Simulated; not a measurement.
**Pulling apart: C2, between Cu (111) faces with pyramids**

Aim: conductance and force as the electrodes are drawn apart.

Program: an electronic-structure code. Level of theory: DFT PBE, plane waves, PAW; relaxation of a junction, electrodes held but for their tips, in the first sound run; inputs show where later runs differ. Results are calculated unless marked as measured.

### 1. The structure

The cell holds 64 atoms: 62 Cu and 2 C. Cell: a = 7.700 Å, b = 7.700 Å, c = 23.771 Å, α = 90.0°, β = 90.0°, γ = 60.0°. Electrodes: Cu (111) 3x3 face with a four-atom pyramid; the apex atoms were set 5.202 Å apart. Regions: lower lead, 31 atoms (31 Cu); bridge, 2 atoms (2 C); upper lead, 31 atoms (31 Cu). The structure is stacked along c, and the current runs across the ab planes.

### 2. Relaxing the junction, displacement 0 Å

The bridge and the electrodes' tips relax, while 54 atoms stay at the lead's spacing, so that the ends still repeat as a lead.

The input, input.yaml:

```yaml
crystal:
  lattice:
    - [7.7003928471, 0.0, 0.0]
    - [3.8501964236, 6.6687358247, 0.0]
    - [0.0, 0.0, 23.7706238876]
  atoms:
    - { symbol: Cu, position: [0.722222222, 0.722222222, 0.0] }
    - { symbol: Cu, position: [0.722222222, 0.055555556, 0.0] }
    - { symbol: Cu, position: [0.722222222, 0.388888889, 0.0] }
    - { symbol: Cu, position: [0.055555556, 0.722222222, 0.0] }
    - { symbol: Cu, position: [0.055555556, 0.055555556, 0.0] }
    - { symbol: Cu, position: [0.055555556, 0.388888889, 0.0] }
    - { symbol: Cu, position: [0.388888889, 0.722222222, 0.0] }
    - { symbol: Cu, position: [0.388888889, 0.055555556, 0.0] }
    - { symbol: Cu, position: [0.388888889, 0.388888889, 0.0] }
    - { symbol: Cu, position: [0.833333333, 0.833333333, 0.088166869] }
    - { symbol: Cu, position: [0.833333333, 0.166666667, 0.088166869] }
    - { symbol: Cu, position: [0.833333333, 0.5, 0.088166869] }
    - { symbol: Cu, position: [0.166666667, 0.833333333, 0.088166869] }
    - { symbol: Cu, position: [0.166666667, 0.166666667, 0.088166869] }
    - { symbol: Cu, position: [0.166666667, 0.5, 0.088166869] }
    - { symbol: Cu, position: [0.5, 0.833333333, 0.088166869] }
    - { symbol: Cu, position: [0.5, 0.166666667, 0.088166869] }
    - { symbol: Cu, position: [0.5, 0.5, 0.088166869] }
    - { symbol: Cu, position: [0.944444444, 0.944444444, 0.176333738] }
    - { symbol: Cu, position: [0.944444444, 0.277777778, 0.176333738] }
    - { symbol: Cu, position: [0.944444444, 0.611111111, 0.176333738] }
    - { symbol: Cu, position: [0.277777778, 0.944444444, 0.176333738] }
    - { symbol: Cu, position: [0.277777778, 0.277777778, 0.176333738] }
    - { symbol: Cu, position: [0.277777778, 0.611111111, 0.176333738] }
    - { symbol: Cu, position: [0.611111111, 0.944444444, 0.176333738] }
    - { symbol: Cu, position: [0.611111111, 0.277777778, 0.176333738] }
    - { symbol: Cu, position: [0.611111111, 0.611111111, 0.176333738] }
    - { symbol: Cu, position: [0.388888889, 0.388888889, 0.264500606] }
    - { symbol: Cu, position: [0.722222222, 0.388888889, 0.264500606] }
    - { symbol: Cu, position: [0.388888889, 0.722222222, 0.264500606] }
    - { symbol: Cu, position: [0.5, 0.5, 0.346495794] }
    - { symbol: C, position: [0.5, 0.5, 0.429623608] }
    - { symbol: C, position: [0.5, 0.5, 0.482209523] }
    - { symbol: Cu, position: [0.5, 0.5, 0.565337337] }
    - { symbol: Cu, position: [0.611111111, 0.611111111, 0.647332525] }
    - { symbol: Cu, position: [0.277777778, 0.611111111, 0.647332525] }
    - { symbol: Cu, position: [0.611111111, 0.277777778, 0.647332525] }
    - { symbol: Cu, position: [0.388888889, 0.388888889, 0.735499394] }
    - { symbol: Cu, position: [0.388888889, 0.722222222, 0.735499394] }
    - { symbol: Cu, position: [0.388888889, 0.055555556, 0.735499394] }
    - { symbol: Cu, position: [0.722222222, 0.388888889, 0.735499394] }
    - { symbol: Cu, position: [0.722222222, 0.722222222, 0.735499394] }
    - { symbol: Cu, position: [0.722222222, 0.055555556, 0.735499394] }
    - { symbol: Cu, position: [0.055555556, 0.388888889, 0.735499394] }
    - { symbol: Cu, position: [0.055555556, 0.722222222, 0.735499394] }
    - { symbol: Cu, position: [0.055555556, 0.055555556, 0.735499394] }
    - { symbol: Cu, position: [0.5, 0.5, 0.823666262] }
    - { symbol: Cu, position: [0.5, 0.833333333, 0.823666262] }
    - { symbol: Cu, position: [0.5, 0.166666667, 0.823666262] }
    - { symbol: Cu, position: [0.833333333, 0.5, 0.823666262] }
    - { symbol: Cu, position: [0.833333333, 0.833333333, 0.823666262] }
    - { symbol: Cu, position: [0.833333333, 0.166666667, 0.823666262] }
    - { symbol: Cu, position: [0.166666667, 0.5, 0.823666262] }
    - { symbol: Cu, position: [0.166666667, 0.833333333, 0.823666262] }
    - { symbol: Cu, position: [0.166666667, 0.166666667, 0.823666262] }
    - { symbol: Cu, position: [0.611111111, 0.611111111, 0.911833131] }
    - { symbol: Cu, position: [0.611111111, 0.944444444, 0.911833131] }
    - { symbol: Cu, position: [0.611111111, 0.277777778, 0.911833131] }
    - { symbol: Cu, position: [0.944444444, 0.611111111, 0.911833131] }
    - { symbol: Cu, position: [0.944444444, 0.944444444, 0.911833131] }
    - { symbol: Cu, position: [0.944444444, 0.277777778, 0.911833131] }
    - { symbol: Cu, position: [0.277777778, 0.611111111, 0.911833131] }
    - { symbol: Cu, position: [0.277777778, 0.944444444, 0.911833131] }
    - { symbol: Cu, position: [0.277777778, 0.277777778, 0.911833131] }
kpoints:
  mp_grid: { grid: [2, 2, 1] }
scf:
  occupations: { method: fermi_dirac, width: 0.1 }
hamiltonian:
  xc: pbe
relax:
  constraints:
    - { sites: [0, 1, 2, 3, 4, 5, 6, 7, 8, 9, 10, 11, 12, 13, 14, 15, 16, 17, 18, 19, 20, 21, 22, 23, 24, 25, 26, 37, 38, 39, 40, 41, 42, 43, 44, 45, 46, 47, 48, 49, 50, 51, 52, 53, 54, 55, 56, 57, 58, 59, 60, 61, 62, 63] }
  f_tol: 0.05
  max_steps: 45
```

Launch:

```console
dft run input.yaml --threads 16 --pin off --max-ram 61440MiB --backend cuda --events-out ev --progress --plain --runs-dir out --max-vram 78GiB
```

Numbers of over 12 decimals in the logs are rounded to 6 here.

Output:

```text
Engine: dft, aarch64-unknown-linux-gnu
Pseudopotentials: kind: paw
Pseudopotential: Cu, paw, valence charge 19, recommended cutoff 420 eV (normal), Cu.paw
Pseudopotential: C, paw, valence charge 4, recommended cutoff 420 eV (normal), C.paw
Functional definition: PBE
  parameter kappa = 0.804
  parameter beta = 0.066725
  exchange = pbe_x(kappa = kappa, mu = beta*pi^2/3)
  correlation = pbe_c(beta = beta)
[...]
Crystal: 64 atoms, lattice volume = 1220.666 Å³
Basis set: ecut = 420 eV, 23761 PW (Γ), exchange–correlation on 108×108×320 points (8 copies of the dense FFT grid, shifted against one another)
Bands: 712, of which v1, the nominal top of the filled ones, is band 593 counted from 1 (592 counted from 0)
Symmetry: 12 space group operations
Space group: P-3m1 (ITA 164), of the structure as read, at distance tolerance 1.1e-4 Å
k-points: 2 of 4
Non-local potential: Cu, projectors of the file, l = 0: 3, l = 1: 2, l = 2: 3, l = 3: 1
Non-local potential: C, projectors of the file, l = 0: 2, l = 1: 2, l = 2: 1
PAW form: soft (Blöchl's): semilocal exchange-correlation on the pseudo side does not see the compensation charge
PAW one-centre angular grid: Cu, 590 points (default); XC on 64 Gauss nodes
PAW one-centre angular grid: C, 110 points (default); XC on 64 Gauss nodes
Initial density: superposition of atomic densities (neutral atoms: chi_scale 0, normalization atom), corrected by the library's trained network
Initial wavefunctions: pseudopotential atomic-orbital guess
[...]
Functional: x = pbe(κ = 0.804, μ = 0.219515), c = pbe(β = 0.066725)
SCF iter   1: F=—  HF=-411245.029558 eV  |F-HF|=—  |Δ(HF+E_count)|=         —  Δρ=5.50e-3  dr2=1.40e0  ethr=1.77e-3  ⟨swp⟩=6.0  Hψ=5440  notcnv=0  defer=73
preconditioner: auto → LDOS  [metal: Δε(μ)=0.016 eV  Ē_g=8.774 eV  σ=0.100 eV  W_gap=0.04  n_scr=434 (ndim 8)  ℏωp=27.9 eV  f_vac=0.343  D(μ)=27.23/eV (n_scr^D=176)  β→1.0]
SCF iter   2: F=—  HF=-411244.965646 eV  |F-HF|=—  |Δ(HF+E_count)|=   6.39e-2  Δρ=5.61e-3  dr2=6.98e-1  ethr=1.18e-4  ⟨swp⟩=2.0  Hψ=2051  notcnv=0  defer=174
[...]
SCF iter   7: F=-411244.917083 eV  HF=-411244.917104 eV  |F-HF|=2.08e-5  |Δ(HF+E_count)|=   2.25e-5  Δρ=5.74e-5  dr2=4.63e-5  ethr=5.27e-9  ⟨swp⟩=4.0  Hψ=6493  notcnv=0
SCF 1 converged in 7 iterations: F = -411244.917083 eV  dr2 = 4.63e-5
  greatest PAW one-centre occupation: 1.000 electrons in one spin orbital (limit 2), on the Cu atom at site 35 (counted from 0), in its partial waves of l = 0
relax step   1: F+E_penalty+E_count = -411244.91708276 eV  Δ(F+E_penalty+E_count) = +0.000e0 eV  max|allowed force component| = 1.663e0 eV/Å  Δτ_max = 0.0000 Å  (7 SCF iters, dr2 threshold 6.25e-5 eV, accepted)
[...]
iter 1 solved again at ethr=8.43e-6 eV; its pass at ethr=3.10e-3 eV (dr2=1.00e-1 eV) is discarded
SCF iter   1: F=—  HF=-411245.158480 eV  |F-HF|=—  |Δ(HF+E_count)|=         —  Δρ=3.00e-3  dr2=9.32e-2  ethr=8.43e-6  ⟨swp⟩=2.5  Hψ=4283  notcnv=0  defer=176
preconditioner: auto → LDOS  [metal: Δε(μ)=0.173 eV  Ē_g=8.826 eV  σ=0.100 eV  W_gap=0.36  n_scr=434 (ndim 8)  ℏωp=27.9 eV  f_vac=0.343  D(μ)=28.49/eV (n_scr^D=188)  β→1.0]
SCF iter   2: F=—  HF=-411245.190179 eV  |F-HF|=—  |Δ(HF+E_count)|=   3.17e-2  Δρ=4.84e-3  dr2=1.66e-1  ethr=7.86e-6  ⟨swp⟩=2.0  Hψ=2375  notcnv=0  defer=176
[...]
SCF iter   6: F=-411245.154212 eV  HF=-411245.154206 eV  |F-HF|=5.17e-6  |Δ(HF+E_count)|=   7.02e-5  Δρ=3.07e-5  dr2=8.94e-6  ethr=8.43e-9  ⟨swp⟩=3.5  Hψ=6053  notcnv=0
SCF 2 converged in 6 iterations: F = -411245.154212 eV  dr2 = 8.94e-6
  greatest PAW one-centre occupation: 1.000 electrons in one spin orbital (limit 2), on the Cu atom at site 36 (counted from 0), in its partial waves of l = 0
relax step   2: F+E_penalty+E_count = -411245.15421159 eV  Δ(F+E_penalty+E_count) = -2.371e-1 eV  max|allowed force component| = 1.018e0 eV/Å  Δτ_max = 0.0454 Å  (6 SCF iters, dr2 threshold 1.00e-4 eV, accepted)
[...]
SCF iter   1: F=—  HF=-411245.307763 eV  |F-HF|=—  |Δ(HF+E_count)|=         —  Δρ=4.23e-3  dr2=1.66e-1  ethr=1.60e-4  ⟨swp⟩=5.5  Hψ=3563  notcnv=0  defer=176
[...]
SCF 3 converged in 7 iterations: F = -411245.282771 eV  dr2 = 3.31e-5
relax step   3: F+E_penalty+E_count = -411245.28277074 eV  Δ(F+E_penalty+E_count) = -1.286e-1 eV  max|allowed force component| = 8.758e-2 eV/Å  Δτ_max = 0.0737 Å  (7 SCF iters, dr2 threshold 6.48e-5 eV, accepted)
[...]
SCF 4 converged in 7 iterations: F = -411245.285392 eV  dr2 = 7.77e-8
relax step   4: F+E_penalty+E_count = -411245.28539232 eV  Δ(F+E_penalty+E_count) = -2.622e-3 eV  max|allowed force component| = 9.182e-3 eV/Å  Δτ_max = 0.0082 Å  (7 SCF iters, accepted)
SCF converged after 7 iterations
[...]
- { symbol: Cu, position: [0.722222, 0.055555556, 1.4062501629743404e-10] }
    - { symbol: Cu, position: [0.722222, 0.388888889, 1.4062501629743404e-10] }
    - { symbol: Cu, position: [0.055556, 0.722222, 1.4062501629743404e-10] }
    - { symbol: Cu, position: [0.055556, 0.055556, 1.4062501629743404e-10] }
    - { symbol: Cu, position: [0.055556, 0.388889, 1.4062501629743404e-10] }
    - { symbol: Cu, position: [0.388889, 0.722222, 1.4062501629743404e-10] }
    - { symbol: Cu, position: [0.388889, 0.055556, 1.4062501629743404e-10] }
    - { symbol: Cu, position: [0.388889, 0.388889, 1.4062501629743404e-10] }
    - { symbol: Cu, position: [0.833333, 0.833333, 0.088167] }
    - { symbol: Cu, position: [0.833333333, 0.166666667, 0.088167] }
    - { symbol: Cu, position: [0.833333, 0.5, 0.088167] }
    - { symbol: Cu, position: [0.166667, 0.833333333, 0.088167] }
    - { symbol: Cu, position: [0.166667, 0.166667, 0.088167] }
    - { symbol: Cu, position: [0.166667, 0.5, 0.088167] }
    - { symbol: Cu, position: [0.5, 0.833333333, 0.088167] }
    - { symbol: Cu, position: [0.5, 0.166666667, 0.088167] }
    - { symbol: Cu, position: [0.5, 0.5, 0.088167] }
    - { symbol: Cu, position: [0.944444, 0.944444, 0.176334] }
    - { symbol: Cu, position: [0.944444444, 0.277778, 0.176334] }
    - { symbol: Cu, position: [0.944444, 0.611111, 0.176334] }
    - { symbol: Cu, position: [0.277778, 0.944444444, 0.176334] }
    - { symbol: Cu, position: [0.277778, 0.277777778, 0.176334] }
    - { symbol: Cu, position: [0.277777778, 0.611111111, 0.176334] }
    - { symbol: Cu, position: [0.611111, 0.944444, 0.176334] }
    - { symbol: Cu, position: [0.611111111, 0.277777778, 0.176334] }
    - { symbol: Cu, position: [0.611111, 0.611111111, 0.176334] }
    - { symbol: Cu, position: [0.393618, 0.393618, 0.261423] }
    - { symbol: Cu, position: [0.712764, 0.393618, 0.261423] }
    - { symbol: Cu, position: [0.393618, 0.712764, 0.261423] }
    - { symbol: Cu, position: [0.5, 0.5, 0.350688] }
    - { symbol: C, position: [0.5, 0.5, 0.429387] }
    - { symbol: C, position: [0.5, 0.5, 0.482446] }
    - { symbol: Cu, position: [0.5, 0.5, 0.561145] }
    - { symbol: Cu, position: [0.606382, 0.606382, 0.650410] }
    - { symbol: Cu, position: [0.287236, 0.606382, 0.650410] }
    - { symbol: Cu, position: [0.606382, 0.287236, 0.650410] }
    - { symbol: Cu, position: [0.388889, 0.388889, 0.735499] }
    - { symbol: Cu, position: [0.388889, 0.722222, 0.735499] }
    - { symbol: Cu, position: [0.388889, 0.055556, 0.735499] }
    - { symbol: Cu, position: [0.722222, 0.388888889, 0.735499] }
    - { symbol: Cu, position: [0.722222, 0.722222222, 0.735499] }
    - { symbol: Cu, position: [0.722222, 0.055555556, 0.735499] }
[...]
- { symbol: Cu, position: [0.166667, 0.5, 0.823666] }
    - { symbol: Cu, position: [0.166667, 0.833333333, 0.823666] }
    - { symbol: Cu, position: [0.166667, 0.166667, 0.823666] }
    - { symbol: Cu, position: [0.611111, 0.611111111, 0.911833] }
    - { symbol: Cu, position: [0.611111, 0.944444, 0.911833] }
    - { symbol: Cu, position: [0.611111111, 0.277777778, 0.911833] }
    - { symbol: Cu, position: [0.944444, 0.611111, 0.911833] }
    - { symbol: Cu, position: [0.944444, 0.944444, 0.911833] }
    - { symbol: Cu, position: [0.944444444, 0.277778, 0.911833] }
    - { symbol: Cu, position: [0.277777778, 0.611111111, 0.911833] }
    - { symbol: Cu, position: [0.277778, 0.944444444, 0.911833] }
    - { symbol: Cu, position: [0.277778, 0.277777778, 0.911833] }
```

Run time: 4.6 s. Hardware: 1 × NVIDIA GB200 with 16 threads of Arm Neoverse V2, shared host; peak memory 1.7 GiB.

Relaxation path:

```csv
step,energy less that of the first step (eV),largest force component (eV/Å)
1,0.0000,1.6630
2,-0.2371,1.0185
3,-0.3657,0.0876
4,-0.3683,0.0092
```

The run keeps the 12 symmetry operations that it works with, so distortions that break them were not tested.

The atoms that moved most (Å):

```csv
atom,dx,dy,dz,length
Cu31,0.000,0.000,0.100,0.100
Cu34,0.000,0.000,-0.100,0.100
Cu36,0.055,-0.032,0.073,0.097
Cu37,0.000,0.063,0.073,0.097
Cu35,-0.055,-0.032,0.073,0.097
Cu29,-0.055,0.032,-0.073,0.097
Cu30,0.000,-0.063,-0.073,0.097
Cu28,0.055,0.032,-0.073,0.097
```

Numbers from this step:

- energy at zero smearing: -411244.8174 eV

The largest force component on a free atom ends at 0.009 eV/Å, under the limit of 0.05. The apex atoms end 5.00 Å apart, and their nearest bridge atoms lie at 1.87 Å (Cu–C) and 1.87 Å (Cu–C).

(Continued in part 2 of 6.)

[Logs are printed without paths, hosts, clocks, repeated set-up lines and the standing remarks that a program may print on its own settings, such as how far it seeks lower states.]

[Hosts, paths, dates, database ids (printed as entryN), source tags and the programs' standing remarks are cut or masked in the printed files.]
